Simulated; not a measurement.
# Band line-up and gap of 2H-MoOSe under Ti₂CO₂ by Anderson's rule, with the interface dipole

## What is wanted

A contact or photodetector made from two stacked sheets depends on which sheet holds the electrons, which holds the holes, and how much energy separates them. This memo estimates these for a 2H-MoOSe monolayer lying under a Ti₂CO₂ MXene monolayer in AA stacking. It also asks whether the dipole formed on contact improves the estimate.

The MoOSe sheet is treated as a hypothetical compound: its cell was built from a structure type and relaxed. All levels below are computed.

## The model

Two neutral sheets far apart share the vacuum level of the space between them. Each band edge is tied to that level through the surface that faces the other sheet:

I = E_vac − E_v = W − E_v

χ = E_vac − E_c = W − E_c

Here W is the vacuum level above the free layer's own Fermi level, and E_v and E_c are counted from the same Fermi level, which therefore cancels. Anderson's rule assumes that I and χ survive contact unchanged. With a for the lower sheet (MoOSe) and b for the upper (Ti₂CO₂), the edges of the upper sheet lie above those of the lower by

ΔE_v = I_a − I_b

ΔE_c = χ_a − χ_b

The gap runs from the highest valence edge to the lowest conduction edge:

E_g = min(I) − max(χ)

Charge that shifts on contact adds a potential step δ, which moves all levels of the upper sheet. It is read from the vacuum steps across the stack and the free sheets:

δ = Δ_s − Δ_a − Δ_b

The model leaves out strain, mixing of states between the two layers, and any other change in their own bands.

| quantity | symbol | value | unit | origin |
| --- | --- | --- | --- | --- |
| vacuum level on the top face of the free 2H-MoOSe monolayer, above its Fermi level | W_a | 6.047 | eV | computed [1] |
| its valence edge against the Fermi level | E(v,a) | −0.4322 | eV | computed [1] |
| its conduction edge against the Fermi level | E(c,a) | 0.4566 | eV | computed [1] |
| vacuum level on the bottom face of the free Ti₂CO₂ MXene monolayer, above its Fermi level | W_b | 5.700 | eV | computed [1] |
| its valence edge against the Fermi level | E(v,b) | −0.1378 | eV | computed [1] |
| its conduction edge against the Fermi level | E(c,b) | 0.1696 | eV | computed [1] |
| vacuum level above less vacuum level below, the stack | Δ_s | 2.378 | eV | computed [1] |
| vacuum level above less vacuum level below, the free 2H-MoOSe sheet | Δ_a | 2.349 | eV | computed [1] |
| vacuum level above less vacuum level below, the free Ti₂CO₂ MXene sheet | Δ_b | −2.000×10⁻⁴ | eV | computed [1] |
| smallest direct gap of the stack on the band path (the reference below is the smallest gap of any kind) | E_g^dir | 0.6596 | eV | computed [1] |
| share of the upper sheet in the states just inside the stack's valence edge, from the broadened local density of states | w_v | 1.0 | – | computed [1] |
| share of the upper sheet in the states just inside the stack's conduction edge, from the broadened local density of states | w_c | 0.42 | – | computed [1] |
| lattice constant of free 2H-MoOSe | a_a | 3.046 | Å | computed [1] |
| lattice constant of free Ti₂CO₂ MXene | a_b | 3.010 | Å | computed [1] |
| common lattice constant of the stack | a_s | 3.022 | Å | computed [1] |

[1] Computed: unnamed code, plane-wave DFT, PBE-D3(BJ), built-in PAW.

## The working

For the top face of MoOSe:

I_a = 6.047 − (−0.4322) = 6.479 eV

χ_a = 6.047 − 0.4566 = 5.590 eV

For the bottom face of Ti₂CO₂:

I_b = 5.700 − (−0.1378) = 5.838 eV

χ_b = 5.700 − 0.1696 = 5.530 eV

The offsets are

ΔE_v = 6.479 − 5.838 = 0.641 eV

ΔE_c = 5.590 − 5.530 = 0.0600 eV

Both edges of Ti₂CO₂ lie higher. The line-up is staggered (type II), with holes in Ti₂CO₂ and electrons in MoOSe. The gap lies between the valence edge of the first and the conduction edge of the second:

E_g = I_b − χ_a = 5.838 − 5.590 = 0.248 eV

The dipole step is

δ = 2.378 − 2.349 − (−2.000×10⁻⁴) = 0.0292 eV

Since δ is positive, it raises the Ti₂CO₂ valence edge towards the MoOSe conduction edge and narrows the gap:

E_g = 5.838 − 5.590 − 0.0292 = 0.219 eV

| quantity | by hand | reference | unit | hand value less reference |
| --- | --- | --- | --- | --- |
| gap of the stack, Anderson's rule; reference: bands of the relaxed bilayer | 0.248 | 0.314 (a) | eV | −0.0660 |
| gap of the stack, rule plus dipole step; same reference | 0.219 | 0.314 (a) | eV | −0.0950 |

(a) Full calculation, as in [1].

## The answer and its doubt

The reference is the smallest gap in the bands of the relaxed bilayer, at the same level of theory as the inputs. Anderson's rule falls 0.066 eV short of it, and the dipole step increases the shortfall to 0.095 eV. The dipole mends nothing here.

At this level of theory, the figure to use is the bilayer's 0.314 eV. It is not a design value for a real device: semilocal functionals commonly make gaps too small by several tenths of an eV, as much as the whole gap here. Spin-orbit coupling should matter little, because the valence edge belongs to a sheet of light atoms.

The gap is also indirect, from Γ to K. The smallest direct gap on the band path is 0.6596 eV, so strong optical absorption should not be expected to begin at the smaller figure.

The estimate is a small difference of large energies. An error of one per cent in I_b or χ_a shifts it by about 0.06 eV, nearly the miss of the plain rule.

Orientation matters far more. The higher vacuum level on the top face of MoOSe indicates that oxygen faces the MXene. With MoOSe turned over, its ionisation energy on the facing side would be 6.479 − 2.349 = 4.130 eV, less than the 5.530 eV affinity of Ti₂CO₂. The rule would then give overlapping bands, electrons would pass to the MXene, and the assumption of neutral sheets would fail.

## What would settle it

The first step is to recompute both free sheets at the stack's lattice constant, with the atomic positions they take in the stack, and repeat the working. This would separate strain from contact. A hybrid-functional or GW calculation of the bilayer, with spin-orbit coupling, would then give a better absolute gap. If the stack can be made, photoemission could test the valence offset.

## What the miss says about this stack

Strain is the leading suspect. In the stack MoOSe is shortened by 3.046 − 3.022 = 0.024 Å, about 0.8 per cent, and Ti₂CO₂ is stretched by 3.022 − 3.010 = 0.012 Å, about 0.4 per cent. The full calculation shows where the miss arises. Counted from the vacuum on the outer side of each layer, the valence edge of Ti₂CO₂ hardly moves on stacking, while both edges of MoOSe rise together by about 0.1 eV and its own gap stays almost the same. That rise widens the gap of the stack. Band edges move by tens of meV or more for each per cent of strain, so the size is plausible for strain, but these runs do not separate strain from contact.

Strain also blurs the meaning of δ. The potential step across a dipole layer is proportional to dipole per area. If the dipole per cell of MoOSe stayed fixed, 0.8 per cent compression would shrink the area by about 1.6 per cent and raise its step of 2.349 eV by about 0.04 eV. That is as large as δ itself. In the full calculation the dipole per cell of the stack is indeed almost that of free MoOSe, so δ cannot be read simply as charge transfer.

Mixing between the two layers mostly narrows a gap, which is the wrong direction. The states just inside the valence edge lie wholly in Ti₂CO₂, as the rule predicts.

The conduction side is less clear-cut. The stack's edge is at K, as in free MoOSe, yet 0.42 of the weight just inside it lies in Ti₂CO₂. The rise of the MoOSe levels roughly cancels the offset ΔE_c and the step δ together, which leaves the two conduction edges nearly level. A broadened density of states then counts both, so the share need not mean mixing within one state.

The gaps point the same way. Free Ti₂CO₂ has a gap of 5.838 − 5.530 = 0.308 eV, and no rigid shift of the two layers can give the stack a larger one, since both edges of Ti₂CO₂ remain available. The bilayer's 0.314 eV lies slightly above that ceiling, so the bands of Ti₂CO₂ must themselves have changed a little. Holes are therefore firmly placed in the MXene, but the confinement of electrons to MoOSe is marginal and could be changed by modest strain.

Wall times in the study that this comes from, which may hold more runs than are used here (PBE-D3(BJ), cutoff 420 eV), on shared hosts:

| run | formula | atoms | k-mesh | hardware | runs | wall time |
| --- | --- | --- | --- | --- | --- | --- |
| SCF, bands and DOS | Ti2MoCSeO3 | 8 | 18×18×1 | 4 threads of Arm Neoverse V1 | 1 | 44 s |
| relaxation of atoms | Ti2MoCSeO3 | 8 | 12×12×1 | 4 threads of Arm Neoverse V1 | 2 | 30 to 34 s each |
| SCF, bands and DOS | MoSeO | 3 | 18×18×1 | 2 threads of Arm Neoverse N1 | 1 | 64 s |
| SCF, bands and DOS | Ti2CO2 | 5 | 18×18×1 | 2 threads of Arm Neoverse N1 | 1 | 70 s |
